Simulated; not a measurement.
**The Ti2NS2 MXene monolayer under a gate**

How does the Ti2NS2 MXene monolayer take up charge from its gate?

Main program and level: unnamed code; plane-wave DFT, PBE-D3(BJ), built-in PAW.

Report form: the programs' logs are mostly left out.

## Step 1: Starting point

The cell holds 5 atoms: 2 S, 2 Ti and 1 N. Its edges and angles: a = 3.029 Å, b = 3.029 Å, c = 42.835 Å, α = 90.0°, β = 90.0°, γ = 120.0°. Vacuum lies along c.

## Step 2: Relaxation

The starting cell is a guess, so the in-plane lattice and the atoms are relaxed first, with the slab cut off from its images along the normal.

Input file input.yaml:

```yaml
crystal:
  lattice:
    - [3.02874, 0.0, 0.0]
    - [-1.51437, 2.6229657815, 0.0]
    - [0.0, 0.0, 42.8354521808]
  atoms:
    - { symbol: S, position: [0.3333333333, 0.6666666667, 0.4307179932] }
    - { symbol: Ti, position: [0.6666666667, 0.3333333333, 0.472101144], spin: 1.0 }
    - { symbol: "N", position: [0.0, 0.0, 0.5] }
    - { symbol: Ti, position: [0.3333333333, 0.6666666667, 0.527898856], spin: 1.0 }
    - { symbol: S, position: [0.6666666667, 0.3333333333, 0.5692820068] }
  periodic: [true, true, false]
magnetization:
  spin_polarized: true
kpoints:
  mp_grid: { grid: [12, 12, 1] }
hamiltonian:
  xc: pbe
  dispersion: d3bj
scf:
  occupations: { method: fermi_dirac, width: 0.05 }
  convergence: { dr2_threshold: 1.0e-09 }
relax:
  f_tol: 0.004
  max_steps: 90
  cell: {}
output:
  write_potential: true
  write_density: true
  volumetric_format: npy
```

Started as:

```
$ dft run input.yaml --threads 4 --pin off --max-ram 12288MiB --backend cpu --events-out ev --progress --plain --runs-dir out
```

It took 69 s on 4 threads of Arm Neoverse V1, shared host; peak memory 0.95 GiB; 4.5 min of CPU time.

The steps of the relaxation:

| step | energy less that of the first step (eV) | largest force component (eV/Å) | volume (Å³) |
| --- | --- | --- | --- |
| 1 | 0.0000 | 1.7764 | 340.30 |
| 2 | -0.4843 | 0.7662 | 353.10 |
| 3 | -0.5496 | 0.4296 | 367.18 |
| 4 | -0.5631 | 0.0492 | 367.03 |
| 5 | -0.5635 | 0.0046 | 366.54 |
| 6 | -0.5635 | 0.0005 | 366.48 |
| 7* | -0.5705 | 0.0002 | 366.48 |
| 8 | -0.5704 | 0.0002 | 366.89 |
| 9* | -0.5705 | 0.0002 | 366.89 |

Relaxation steps marked * repeat the geometry before them on a plane-wave basis chosen anew for their cell, so energy and pressure can jump there.

The run keeps the 12 symmetry operations that it works with, so distortions that break them were not tested.

| cell as run | before | after | change |
| --- | --- | --- | --- |
| a (Å) | 3.029 | 3.145 | +3.8 % |
| b (Å) | 3.029 | 3.145 | +3.8 % |

The atoms that moved most (Å, along periodic axes as changes of fractional coordinates times the final cell, across vacuum about the mean position):

| atom | dx | dy | dz | length |
| --- | --- | --- | --- | --- |
| S1 | 0.000 | 0.000 | 0.257 | 0.257 |
| S5 | 0.000 | 0.000 | -0.257 | 0.257 |
| Ti4 | 0.000 | 0.000 | -0.030 | 0.030 |
| Ti2 | 0.000 | 0.000 | 0.030 | 0.030 |

The relaxed structure:

```cif
data_structure
_symmetry_space_group_name_H-M 'P 1'
_symmetry_Int_Tables_number 1
_cell_length_a 3.1448
_cell_length_b 3.1448
_cell_length_c 42.8355
_cell_angle_alpha 90.000
_cell_angle_beta 90.000
_cell_angle_gamma 120.000
_cell_volume 366.89
loop_
_atom_site_label
_atom_site_type_symbol
_atom_site_fract_x
_atom_site_fract_y
_atom_site_fract_z
_atom_site_occupancy
S1 S 0.33333 0.66667 0.43672 1
Ti2 Ti 0.66667 0.33333 0.47281 1
N3 N 0.00000 0.00000 0.50000 1
Ti4 Ti 0.33333 0.66667 0.52719 1
S5 S 0.66667 0.33333 0.56328 1
```

Numbers from this step:

```yaml
energy_at_zero_smearing: -7196.2846 eV
```

The lattice constant a goes from 3.029 to 3.145 Å.

## Step 3: Gated layer, added electrons 0, start network

The slab is cut off from its images along the normal. A charged sheet stands for each gate, the layer takes the opposite charge, and a barrier ahead of the sheet keeps electrons from leaking to it. The uncharged case sets the zero; a dense mesh is needed because few carriers fill a small part of the zone.

The cell differs from the one that the last finished run ended in (c 42.835 → 41.322 Å).

Input file input.yaml:

```yaml
crystal:
  lattice:
    - [3.1448390586, 0.0, 0.0]
    - [-1.5724195293, 2.7235105156, 0.0]
    - [0.0, 0.0, 41.3215277927]
  atoms:
    - { symbol: S, position: [0.3333333333, 0.6666666667, 0.4343982655] }
    - { symbol: Ti, position: [0.6666666667, 0.3333333333, 0.4718169574] }
    - { symbol: "N", position: [0.0, 0.0, 0.5] }
    - { symbol: Ti, position: [0.3333333333, 0.6666666667, 0.5281830426] }
    - { symbol: S, position: [0.6666666667, 0.3333333333, 0.5656017345] }
  periodic: [true, true, false]
  symmetry: { detect: true }
kpoints:
  mp_grid: { grid: [42, 42, 1] }
  band_path:
    path: [[0, 0, 0], [0.5, 0, 0], [0.33333333, 0.33333333, 0], [0, 0, 0]]
    npoints: 16
hamiltonian:
  xc: pbe
  dispersion: d3bj
scf:
  occupations: { method: fermi_dirac, width: 0.05 }
  convergence: { dr2_threshold: 1.0e-10 }
output:
  forces: true
  eigenvalues: true
  dos: { projected: true, e_range: [-3, 3], de: 0.01 }
  write_potential: true
  write_density: true
  volumetric_format: npy
  elf: true
external_charges:
  - { charge: 0, barrier: 10, axis: 3, height: 26.872, sigma: 0.25 }
```

The job ended after 69 s (4 threads; peak memory 1.5 GiB; 4.5 min of CPU time).

This step gave:

| Property | Result |
| --- | --- |
| energy at zero smearing | -7196.2891 eV |
| potential beyond the upper barrier and gate, less the barrier, from the Fermi level | 5.760 eV |

Running mean over a fixed 2.7 Å (it still follows the layers) of the planar mean; beyond a gate it holds the 10 eV model barrier. Electron's electrostatic potential energy less the Fermi level against z:

| z (Å) | electron's electrostatic potential energy less the Fermi level (eV) |
| --- | --- |
| 4 | 5.78 |
| 6 | 5.78 |
| 8 | 5.78 |
| 10 | 5.78 |
| 12 | 5.78 |
| 14 | 5.78 |
| 16 | 4.83 |
| 18 | -4.50 |
| 20 | -8.98 |
| 22 | -8.58 |
| 24 | -1.10 |
| 26 | 7.47 |
| 28 | 14.8 |
| 30 | 15.8 |
| 32 | 15.8 |
| 34 | 15.8 |
| 36 | 15.8 |

The density of states has structure finer than the step of the table below, so its rows give means over 0.1 eV, whole bins alone (the curve runs from -3 to 1.45 eV). Peaks (eV: height): -2.94: 5.95, -2.65: 7.26, -2.19: 5.30, -1.63: 5.55, -1.11: 4.94, -1.06: 5.04, 0.29: 2.95.

Density of states against energy, zero at the Fermi level; means over each step:

| energy (eV) | density of states (states/eV a cell) |
| --- | --- |
| -2.9 | 3.64 |
| -2.8 | 2.38 |
| -2.7 | 3.00 |
| -2.6 | 4.33 |
| -2.5 | 4.25 |
| -2.4 | 3.99 |
| -2.3 | 3.91 |
| -2.2 | 4.58 |
| -2.1 | 3.91 |
| -2.0 | 3.52 |
| -1.9 | 3.28 |
| -1.8 | 3.26 |
| -1.7 | 3.71 |
| -1.6 | 4.22 |
| -1.5 | 3.07 |
| -1.4 | 2.78 |
| -1.3 | 2.80 |
| -1.2 | 3.20 |
| -1.1 | 3.82 |
| -1.0 | 1.62 |
| -0.9 | 1.53 |
| -0.8 | 1.43 |
| -0.7 | 1.38 |
| -0.6 | 1.35 |
| -0.5 | 1.36 |
| -0.4 | 1.38 |
| -0.3 | 1.41 |
| -0.2 | 1.44 |
| -0.1 | 1.48 |
| 0.0 | 1.53 |
| 0.1 | 1.62 |
| 0.2 | 1.80 |
| 0.3 | 2.35 |
| 0.4 | 1.22 |
| 0.5 | 0.975 |
| 0.6 | 1.35 |
| 0.7 | 1.77 |
| 0.8 | 2.21 |
| 0.9 | 2.12 |
| 1.0 | 2.10 |
| 1.1 | 2.02 |
| 1.2 | 2.04 |
| 1.3 | 2.16 |
| 1.4 | 3.91 |

Projected DOS per atom over height of the atomic layer and energy from the Fermi level. Layers: S Ti N Ti S from below.

Values in states/eV, 22 rows by 5 columns, each cell a mean:
```
0.14 1.21 0.16 1.21 0.14
0.15 0.81 0.09 0.81 0.15
0.19 0.80 0.11 0.80 0.19
0.22 0.68 0.12 0.68 0.22
0.12 0.39 0.08 0.39 0.12
0.19 0.71 0.10 0.71 0.19
0.18 0.60 0.09 0.60 0.18
0.19 0.50 0.08 0.50 0.19
0.21 0.45 0.08 0.45 0.21
0.23 0.41 0.08 0.41 0.23
0.26 0.37 0.08 0.37 0.26
0.35 0.36 0.08 0.36 0.35
0.81 0.55 0.12 0.55 0.81
0.88 0.49 0.14 0.49 0.88
0.97 0.50 0.12 0.50 0.97
1.30 0.55 0.14 0.55 1.30
1.17 0.35 0.21 0.35 1.17
1.48 0.34 0.34 0.34 1.48
1.46 0.39 0.28 0.39 1.46
1.47 0.48 0.21 0.48 1.47
1.11 0.43 0.13 0.43 1.11
1.09 0.51 0.22 0.51 1.09
```
Columns: height of the atomic layer (Å) from 17.9 to 23.4 (not evenly spaced); rows upwards: energy from the Fermi level (eV) from -2.98 to 1.42.

The electronic bands at the labelled points (eV, zero at the Fermi level):

| point | band 17 | band 18 | band 19 | band 20 | band 21 | band 22 | band 23 | band 24 |
| --- | --- | --- | --- | --- | --- | --- | --- | --- |
| Γ | -1.11 | -1.11 | 0.22 | 0.22 | 0.34 | 0.34 | 0.54 | 1.57 |
| halfway | -2.48 | -1.69 | -1.41 | -0.93 | -0.51 | 1.24 | 1.45 | 1.64 |
| M | -3.06 | -2.18 | -1.63 | -1.17 | -1.06 | 1.37 | 2.01 | 2.33 |
| halfway | -3.11 | -2.71 | -2.38 | -2.19 | 0.01 | 1.80 | 1.91 | 1.95 |
| K | -3.46 | -3.46 | -2.62 | -2.62 | 1.23 | 1.23 | 1.39 | 2.37 |
| halfway | -2.48 | -2.17 | -1.72 | -1.62 | 0.31 | 0.56 | 1.90 | 2.06 |
| Γ | -1.11 | -1.11 | 0.22 | 0.22 | 0.34 | 0.34 | 0.54 | 1.57 |

ELF in the ca plane at fractional y = 0.333, with atoms of Ti and S within 0.2 Å of it. It is the smooth field of the valence electrons, not physical close to the nuclei.

Ten even steps from '0' (0.00) to '9' (0.92), each cell a mean:
```
00000000000000000235652244223211488899863100
00000000000000000001212655511113786479985200
00000000000000000000102512611124783059986310
00000000000000000012222556511113687589985200
00000000000000001245663233123211378998752000
00000000000000013578886311365211135553210000
00000000000000014688887422576311112210000000
00000000000000012578886211355211146665310000
```
Columns run along c (16.0 Å, from fractional 0.26 to 0.65 of the cell), rows up along a (3.1 Å). Atoms in or near the plane, at fractional coordinates: Ti at (0.47, 0.67), S at (0.57, 0.67).

Electrostatic potential energy in the ca plane at fractional y = 0.333, with atoms of Ti and S within 0.2 Å of it. With pseudopotentials it is smooth inside the atoms' cores, unlike the true potential.

Values in eV, 5 rows by 16 columns, each cell a mean:
```
  0   0   0   0   0   0  -1  -5 -24 -26  -7  -8 -24 -19  -1   0
  0   0   0   0   0   0  -1  -4 -35 -37  -7  -6 -34 -30  -1   0
  0   0   0   0   0   0  -1  -5 -25 -27  -7  -8 -25 -19  -1   0
  0   0   0   0   0   0  -3 -11  -8  -8  -9 -16  -7  -3   0   0
  0   0   0   0   0   0  -3 -10  -8  -8  -9 -15  -6  -3   0   0
```
Columns run along c (16.0 Å, from fractional 0.26 to 0.65 of the cell; values clipped at the 3rd and 97th percentile), rows up along a (3.1 Å). Atoms in or near the plane, at fractional coordinates: Ti at (0.47, 0.67), S at (0.57, 0.67).

Valence density in the ca plane at fractional y = 0.333, with atoms of Ti and S within 0.2 Å of it. It is the smooth field of the valence electrons, not physical close to the nuclei.

Ten steps, logarithmic in the rise over the least value, from '0' (0.0 e/Å³) to '9' (9.4 e/Å³), each cell a mean:
```
00000000000000000012233465432222344543200000
00000000000000000011224799632122355554310000
00000000000000000001125899732112354355310000
00000000000000000011224798632222355554210000
00000000000000000012333455332222344443100000
00000000000000000123443222333333323321000000
00000000000000000123443222344344322211000000
00000000000000000123333222333333333322100000
```
Columns run along c (16.0 Å, from fractional 0.26 to 0.65 of the cell), rows up along a (3.1 Å). Atoms in or near the plane, at fractional coordinates: Ti at (0.47, 0.67), S at (0.57, 0.67).

There is no gap.

## Step 4: Gated layer, added electrons 1×10¹³ per cm²

Changes to input.yaml since step 3:

```diff
@@ -13,2 +13,3 @@
   symmetry: { detect: true }
+total_charge: -0.008565
 kpoints:
@@ -27,3 +28,2 @@
   eigenvalues: true
-  dos: { projected: true, e_range: [-3, 3], de: 0.01 }
   write_potential: true
@@ -31,4 +31,4 @@
   volumetric_format: npy
-  elf: true
 external_charges:
   - { charge: 0, barrier: 10, axis: 3, height: 26.872, sigma: 0.25 }
+  - { charge: 0.008565, axis: 3, height: 28.372, sigma: 0.5 }
```

It took 78 s on 4 threads; peak memory 1.5 GiB; 5.1 min of CPU time.

Numbers from this step:

| Property | Result |
| --- | --- |
| energy at zero smearing | -7196.3355 eV |
| potential beyond the upper barrier and gate, less the barrier, from the Fermi level | 5.029 eV |

Electronic bands along the path, in eV, zero at the Fermi level:

| point | band 17 | band 18 | band 19 | band 20 | band 21 | band 22 | band 23 | band 24 |
| --- | --- | --- | --- | --- | --- | --- | --- | --- |
| Γ | -1.12 | -1.12 | 0.22 | 0.22 | 0.33 | 0.33 | 0.54 | 1.57 |
| halfway | -2.49 | -1.70 | -1.42 | -0.93 | -0.51 | 1.24 | 1.44 | 1.63 |
| M | -3.07 | -2.19 | -1.64 | -1.17 | -1.07 | 1.36 | 2.00 | 2.33 |
| halfway | -3.12 | -2.72 | -2.39 | -2.20 | 0.00 | 1.80 | 1.91 | 1.95 |
| K | -3.48 | -3.46 | -2.64 | -2.62 | 1.22 | 1.22 | 1.38 | 2.37 |
| halfway | -2.49 | -2.18 | -1.73 | -1.62 | 0.31 | 0.55 | 1.90 | 2.06 |
| Γ | -1.12 | -1.12 | 0.22 | 0.22 | 0.33 | 0.33 | 0.54 | 1.57 |

Against the uncharged case this takes +0.73 V.

## Step 5: Gated layer, added electrons -1×10¹³ per cm²

Changes to input.yaml since step 4:

```diff
@@ -13,3 +13,3 @@
   symmetry: { detect: true }
-total_charge: -0.008565
+total_charge: 0.008565
 kpoints:
@@ -33,2 +33,2 @@
   - { charge: 0, barrier: 10, axis: 3, height: 26.872, sigma: 0.25 }
-  - { charge: 0.008565, axis: 3, height: 28.372, sigma: 0.5 }
+  - { charge: -0.008565, axis: 3, height: 28.372, sigma: 0.5 }
```

It took 79 s on 4 threads; peak memory 1.5 GiB.

The electronic bands at the labelled points (eV, zero at the Fermi level):

| point | band 17 | band 18 | band 19 | band 20 | band 21 | band 22 | band 23 | band 24 |
| --- | --- | --- | --- | --- | --- | --- | --- | --- |
| Γ | -1.11 | -1.11 | 0.22 | 0.22 | 0.35 | 0.35 | 0.55 | 1.57 |
| halfway | -2.47 | -1.68 | -1.41 | -0.92 | -0.50 | 1.25 | 1.45 | 1.64 |
| M | -3.05 | -2.17 | -1.62 | -1.16 | -1.06 | 1.37 | 2.01 | 2.34 |
| halfway | -3.10 | -2.70 | -2.38 | -2.18 | 0.02 | 1.80 | 1.91 | 1.96 |
| K | -3.46 | -3.44 | -2.62 | -2.59 | 1.23 | 1.23 | 1.39 | 2.38 |
| halfway | -2.47 | -2.16 | -1.71 | -1.61 | 0.32 | 0.56 | 1.91 | 2.06 |
| Γ | -1.11 | -1.11 | 0.22 | 0.22 | 0.35 | 0.35 | 0.55 | 1.57 |

Against the uncharged case this takes -0.73 V.

## Step 6: Gated layer, added electrons 3×10¹³ per cm²

Changes to input.yaml since step 5:

```diff
@@ -13,3 +13,3 @@
   symmetry: { detect: true }
-total_charge: 0.008565
+total_charge: -0.025695
 kpoints:
@@ -33,2 +33,2 @@
   - { charge: 0, barrier: 10, axis: 3, height: 26.872, sigma: 0.25 }
-  - { charge: -0.008565, axis: 3, height: 28.372, sigma: 0.5 }
+  - { charge: 0.025695, axis: 3, height: 28.372, sigma: 0.5 }
```

It took 79 s on 4 threads; peak memory 1.5 GiB; 5.2 min of CPU time.

Against the uncharged case this takes +2.18 V.

## Step 7: Gated layer, added electrons -3×10¹³ per cm²

Changes to input.yaml since step 6:

```diff
@@ -13,3 +13,3 @@
   symmetry: { detect: true }
-total_charge: -0.025695
+total_charge: 0.025695
 kpoints:
@@ -33,2 +33,2 @@
   - { charge: 0, barrier: 10, axis: 3, height: 26.872, sigma: 0.25 }
-  - { charge: 0.025695, axis: 3, height: 28.372, sigma: 0.5 }
+  - { charge: -0.025695, axis: 3, height: 28.372, sigma: 0.5 }
```

Wall time 83 s (4 threads); peak memory 1.5 GiB.

Electronic bands along the path, in eV, zero at the Fermi level:

| point | band 17 | band 18 | band 19 | band 20 | band 21 | band 22 | band 23 | band 24 |
| --- | --- | --- | --- | --- | --- | --- | --- | --- |
| Γ | -1.10 | -1.10 | 0.23 | 0.23 | 0.36 | 0.36 | 0.56 | 1.58 |
| halfway | -2.45 | -1.65 | -1.40 | -0.91 | -0.49 | 1.25 | 1.47 | 1.65 |
| M | -3.04 | -2.14 | -1.61 | -1.15 | -1.04 | 1.38 | 2.02 | 2.34 |
| halfway | -3.09 | -2.68 | -2.36 | -2.15 | 0.03 | 1.81 | 1.92 | 1.96 |
| K | -3.46 | -3.40 | -2.62 | -2.54 | 1.24 | 1.24 | 1.40 | 2.38 |
| halfway | -2.45 | -2.14 | -1.70 | -1.59 | 0.33 | 0.57 | 1.92 | 2.07 |
| Γ | -1.10 | -1.10 | 0.23 | 0.23 | 0.36 | 0.36 | 0.56 | 1.58 |

Against the uncharged case this takes -2.21 V.

## Step 8: Gated layer, added electrons 10×10¹³ per cm²

Changes to input.yaml since step 7:

```diff
@@ -13,3 +13,3 @@
   symmetry: { detect: true }
-total_charge: 0.025695
+total_charge: -0.08565
 kpoints:
@@ -28,2 +28,3 @@
   eigenvalues: true
+  dos: { projected: true, e_range: [-3, 3], de: 0.01 }
   write_potential: true
@@ -31,4 +32,5 @@
   volumetric_format: npy
+  elf: true
 external_charges:
   - { charge: 0, barrier: 10, axis: 3, height: 26.872, sigma: 0.25 }
-  - { charge: -0.025695, axis: 3, height: 28.372, sigma: 0.5 }
+  - { charge: 0.08565, axis: 3, height: 28.372, sigma: 0.5 }
```

Elapsed: 82 s, on 4 threads; peak memory 1.5 GiB.

Running mean over a fixed 2.7 Å (it still follows the layers) of the planar mean; beyond a gate it holds the 10 eV model barrier. The electron's electrostatic potential energy less the Fermi level by z:

| z (Å) | electron's electrostatic potential energy less the Fermi level (eV) |
| --- | --- |
| 4 | 5.79 |
| 5 | 5.79 |
| 6 | 5.79 |
| 7 | 5.79 |
| 8 | 5.79 |
| 9 | 5.79 |
| 10 | 5.79 |
| 11 | 5.79 |
| 12 | 5.79 |
| 13 | 5.79 |
| 14 | 5.79 |
| 15 | 5.75 |
| 16 | 4.85 |
| 17 | 0.313 |
| 18 | -4.49 |
| 19 | -8.35 |
| 20 | -8.98 |
| 21 | -9.49 |
| 22 | -8.66 |
| 23 | -6.50 |
| 24 | -1.62 |
| 25 | 2.16 |
| 26 | 4.54 |
| 27 | 6.58 |
| 28 | 8.73 |
| 29 | 8.86 |
| 30 | 8.62 |
| 31 | 8.60 |
| 32 | 8.60 |
| 33 | 8.60 |
| 34 | 8.60 |
| 35 | 8.60 |
| 36 | 8.60 |
| 37 | 8.60 |

Against the uncharged case this takes +7.16 V.

## Step 9: Gated layer, added electrons -10×10¹³ per cm²

Changes to input.yaml since step 8:

```diff
@@ -13,3 +13,3 @@
   symmetry: { detect: true }
-total_charge: -0.08565
+total_charge: 0.08565
 kpoints:
@@ -35,2 +35,2 @@
   - { charge: 0, barrier: 10, axis: 3, height: 26.872, sigma: 0.25 }
-  - { charge: 0.08565, axis: 3, height: 28.372, sigma: 0.5 }
+  - { charge: -0.08565, axis: 3, height: 28.372, sigma: 0.5 }
```

Wall time 88 s (4 threads); peak memory 1.5 GiB.

(Continued in part 2 of 2.)

[Logs are printed without paths, hosts, clocks, repeated set-up lines and the standing remarks that a program may print on its own settings, such as how far it seeks lower states.]

[Hosts, paths, dates, database ids (printed as entryN), source tags and the programs' standing remarks are cut or masked in the printed files.]

[Maps of the electrostatic potential energy from the program leave out the sawtooth potential of an applied field or a dipole correction, so their vacuum need not be flat; planar profiles and work functions include it.]
